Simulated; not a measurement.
# One crystal, many levels of theory: SnSO (1T monolayer (Janus)), part 2 of 2

What gap does each level of theory give for SnSO (1T monolayer (Janus)), and in what time?

Density functionals, hybrids and G0W0, plane waves, PAW. Known limits of the many-body steps: finite bands, screening cutoff and k mesh; no spin-orbit coupling in G0W0; screening cutoff under 40 eV in some runs; crude mesh.

So far. Step 5 (PBE0 on the 6×6×1 mesh): Over mesh and listed points the gap is 2.432 eV, direct, at k = Γ. PBE0 against HSE06: 2.432 − 1.734 = +0.698 eV, with the same mesh, files and cutoff, and both edges at the same k points. The program's warnings for this run: xc potential rough in thin density. Step 6 (G0W0@PBE, 6×6×1 mesh, 567 empty bands, screening to 90 …): Over 5 of 7 irreducible mesh points the G0W0 gap is 2.422 eV, direct, at k = Γ. The PBE gap of this run on the mesh is 0.855 eV.

In doubt: masses and optical values from hybrid runs of this build are listed as unsure, which bears on the screening that GW takes from such a start.

**7. G0W0@HSE06, 6×6×1 mesh, 263 empty bands, screening to 54 eV, PAW set soft_1 files**

This step: G0W0 on HSE06, plane waves, PAW; PAW set soft_1.

The input, input.yaml:

```yaml
crystal:
  lattice:
    - [3.4627542036, 0.0, 0.0]
    - [-1.7313771018, 2.9988331074, 0.0]
    - [0.0, 0.0, 28.2]
  atoms:
    - { symbol: Sn, position: [0.0, 0.0, 0.5105366103] }
    - { symbol: O, position: [0.3333333333, 0.6666666667, 0.5439475184] }
    - { symbol: S, position: [0.6666666667, 0.3333333333, 0.4560524816] }
  periodic: [true, true, false]
kpoints:
  mp_grid: { grid: [6, 6, 1] }
hamiltonian:
  xc: hse06
  pseudopotentials: { kind: paw, paw: { folder: soft_1 } }
scf:
  occupations: { method: fixed }
gw:
  n_empty_bands: 263
  ecut_chi: 54.0
  qp_bands: [v2, c2]
  qp_kpoints: band_edges
  screening: { model: contour_deformation }
```

On the command line:

```sh
$ dft run input.yaml --threads 4 --pin off --max-ram 17510MiB --backend cpu --events-out ev --progress --plain --runs-dir out
```

Numbers of over 12 decimals in the logs are rounded to 6 here.

The program printed:

```text
[...]
Crystal: 3 atoms, lattice volume = 292.835 Å³
Basis set: ecut = 420 eV, 5741 PW (Γ)
Bands: 17, of which v1, the nominal top of the filled ones, is band 13 counted from 1 (12 counted from 0)
Symmetry: 6 space group operations
[...]
k-points: 7 of 36 (time reversal used)
[...]
1    14     -4.3246   -11.3230    -2.6968   -15.0319  0.8121    -3.2932    -3.3125  root
     1    15     -1.0607    -8.2289    -3.3513   -12.4686  0.8109    -0.1582    -0.1723  root
[...]
6    12     -8.8680   -22.2385     3.5896   -18.6007  0.7478    -8.9162    -8.9161  root
     6    13     -8.1303   -19.9128     2.3694   -17.3619  0.7712    -8.3125    -8.3118  root
     6    14     -2.9434   -12.6862    -3.0488   -17.0017  0.7913    -1.6318    -1.6767  root
     6    15      0.1784    -8.1789    -3.5021   -12.5965  0.8059     1.1106     1.0939  root
[key lines of the parts left out:]
Free energy (F): -7497.882179 eV
Fermi energy:    -7.014762 eV
```

It took 4.2 min on 4 threads of Arm Neoverse V1, shared host; peak memory 3.6 GiB.

This step gave:

```yaml
bands_summed: 276
plane_waves_in_the_screening_matrix: 261
g0w0_gap_over_the_corrected_points: 2.787 eV
k_of_the_valence_top: 0, 0, 0
k_of_the_conduction_bottom: 0, 0, 0
starting_gap_on_the_mesh: 1.734 eV
z_at_the_valence_top: 0.7852
z_at_the_conduction_bottom: 0.8234
least_direct_g0w0_gap_over_the_corrected_points: 2.787 eV
```

Over 5 of 7 irreducible mesh points the G0W0 gap is 2.787 eV, direct, at k = Γ. The HSE06 gap of this run on the mesh is 1.734 eV. The two states that bound the G0W0 gap lie that far apart at the start, so the correction of the gap is 2.787 − 1.734 = +1.053 eV. G0W0@HSE06 against G0W0@PBE with 276 bands (a further run, in the table below): 2.787 − 2.323 = +0.464 eV, with the same mesh, files and cutoffs, and both edges at the same k points. The program doubts an edge level of G0W0@PBE with 276 bands (6×6×1, soft_1 PAW).

**8. The ladder**

Each gap is the least one over the points named; times are wall times on shared hosts, not benchmarks. A G0W0 time includes the run's own self-consistent start. Runs with listed points see these and the mesh alone, so an edge that moves elsewhere is missed. Rows marked * are further runs, not shown as steps, whose inputs differ from the G0W0 step on the same start in the columns given; solver thresholds can differ too. Rows marked ? have an edge level that the program doubts.

```csv
level,mesh,"files, cutoff","bands summed, screening",points,gap (eV),valence top,conduction bottom,least direct gap (eV),time
PBE,6×6×1,"soft_1 PAW, 420 eV",-,mesh and path,0.855,Γ,Γ,0.855,4.2 s
PBE+SOC,9×9×1,"soft_1 PAW, 420 eV",-,mesh and path,0.820,Γ,Γ,0.820,26 s
HSE06,6×6×1,"soft_1 PAW, 420 eV",-,mesh and listed points,1.734,Γ,Γ,1.734,58 s
PBE0,6×6×1,"soft_1 PAW, 420 eV",-,mesh and listed points,2.432,Γ,Γ,2.432,56 s
G0W0@PBE*?,6×6×1,"soft_1 PAW, 420 eV","106, 27 eV",5 of 7 irreducible mesh points,2.265,Γ,Γ,2.265,18 s
G0W0@PBE*?,6×6×1,"soft_1 PAW, 420 eV","276, 54 eV",5 of 7 irreducible mesh points,2.323,Γ,Γ,2.323,76 s
G0W0@PBE?,6×6×1,"soft_1 PAW, 420 eV","580, 90 eV",5 of 7 irreducible mesh points,2.422,Γ,Γ,2.422,6.6 min
G0W0@PBE*,9×9×1,"soft_1 PAW, 420 eV","276, 54 eV",8 of 12 irreducible mesh points,2.297,Γ,Γ,2.297,4.3 min
G0W0@PBE*,3×3×1,"soft_1 PAW, 420 eV","276, 54 eV",2 of 3 irreducible mesh points,1.547,Γ,Γ,1.547,21 s
G0W0@HSE06,6×6×1,"soft_1 PAW, 420 eV","276, 54 eV",5 of 7 irreducible mesh points,2.787,Γ,Γ,2.787,4.2 min
```

**9. Results**

* PBE, over mesh and path: 0.855 eV
* PBE+SOC, over mesh and path: 0.820 eV
* HSE06, over mesh and listed points: 1.734 eV
* PBE0, over mesh and listed points: 2.432 eV
* G0W0@PBE (580 bands, 6×6×1), over 5 of 7 irreducible mesh points: 2.422 eV
* G0W0@HSE06, over 5 of 7 irreducible mesh points: 2.787 eV
* known limits: finite bands, screening cutoff and k mesh; no spin-orbit coupling in G0W0; screening cutoff under 40 eV in some runs; crude mesh

The rows run from 0.820 eV (PBE+SOC) to 2.787 eV (G0W0@HSE06). They differ in mesh, bands and screening cutoff of G0W0 and the points over which the gap was sought as well as in level, so only pairs that share these are like for like. HSE06 against PBE: 1.734 − 0.855 = +0.879 eV, with the same mesh, files and cutoff, and both edges at the same k points. PBE0 against HSE06: 2.432 − 1.734 = +0.698 eV, with the same mesh, files and cutoff, and both edges at the same k points. G0W0@HSE06 against G0W0@PBE with 276 bands: 2.787 − 2.323 = +0.464 eV, with the same mesh, files and cutoffs, and both edges at the same k points. The program doubts an edge level of G0W0@PBE with 276 bands (6×6×1, soft_1 PAW). G0W0@PBE (580 bands, 6×6×1) moves the gap of its own start on the mesh by 2.422 − 0.855 = +1.567 eV, between the same two levels. Both edges that PBE shows over mesh and path lie at k points where levels were corrected. Levels at other points were not corrected, so a lower G0W0 gap elsewhere in the zone is not ruled out. G0W0@HSE06 moves the gap of its own start on the mesh by 2.787 − 1.734 = +1.053 eV, between the same two levels. Both edges that HSE06 shows over mesh and listed points lie at k points where levels were corrected. Levels at other points were not corrected, so a lower G0W0 gap elsewhere in the zone is not ruled out. What spin-orbit coupling does to the G0W0 levels was not computed, so no sum with the G0W0 gap is formed. For G0W0@PBE: from 106 bands and 27 eV to 580 bands and 90 eV the gap moves by 2.422 − 2.265 = +0.157 eV (rung by rung 2.265, 2.323, 2.422 eV); bands and screening cutoff rise together, so their parts are not told apart. An edge row is in doubt in the runs with 106, 276 and 580 bands, so no limit is drawn and it is not known. The other G0W0 rows are shown at one basis each (276 bands), so their distance from the limit is not known here. With the 9×9×1 mesh in place of the 6×6×1 mesh and all else as in the G0W0@PBE row with 276 bands, the gap differs by 2.297 − 2.323 = −0.026 eV, and that of the start by 0.859 − 0.855 = +0.004 eV. The program doubts an edge level of G0W0@PBE with 276 bands (6×6×1, soft_1 PAW). With the 3×3×1 mesh in place of the 6×6×1 mesh and all else as in the G0W0@PBE row with 276 bands, the gap differs by 1.547 − 2.323 = −0.776 eV, and that of the start by 0.829 − 0.855 = −0.026 eV. The program doubts an edge level of G0W0@PBE with 276 bands (6×6×1, soft_1 PAW). For G0W0@PBE (580 bands, 6×6×1): the program marks 19 of the 20 corrected levels as in doubt (energies apart, Σc rises), among them the valence top. The G0W0 runs are scalar-relativistic. G0W0 is shown with one set of atomic data (soft_1 PAW), so the error from the files is not known here. A screening cutoff under 40 eV is crude: G0W0@PBE with 106 bands at 27 eV. The 3×3×1 mesh is crude for this cell: the images of its supercell lie only 10 Å apart. Failed or unusable runs of this series, left out of the table: G0W0@PBE (6×6×1 mesh, soft_1 PAW files, 420 eV, 1043 empty bands) reached its time limit after 25 min.

[Paths, hosts, dates, memory and timing lines, banners, echoed tables and standing remarks are left out of the program output.]

[Logs are printed without paths, hosts, clocks, repeated set-up lines and the standing remarks that a program may print on its own settings, such as how far it seeks lower states.]

[Runs of the session that timed out or met a known fault of the program may be left out.]

[Cells called generated may have been cut or substituted from an entry of the Crystallography Open Database or the Materials Project.]

[Hosts, paths, dates, database ids (printed as entryN), source tags and the programs' standing remarks are cut or masked in the printed files.]
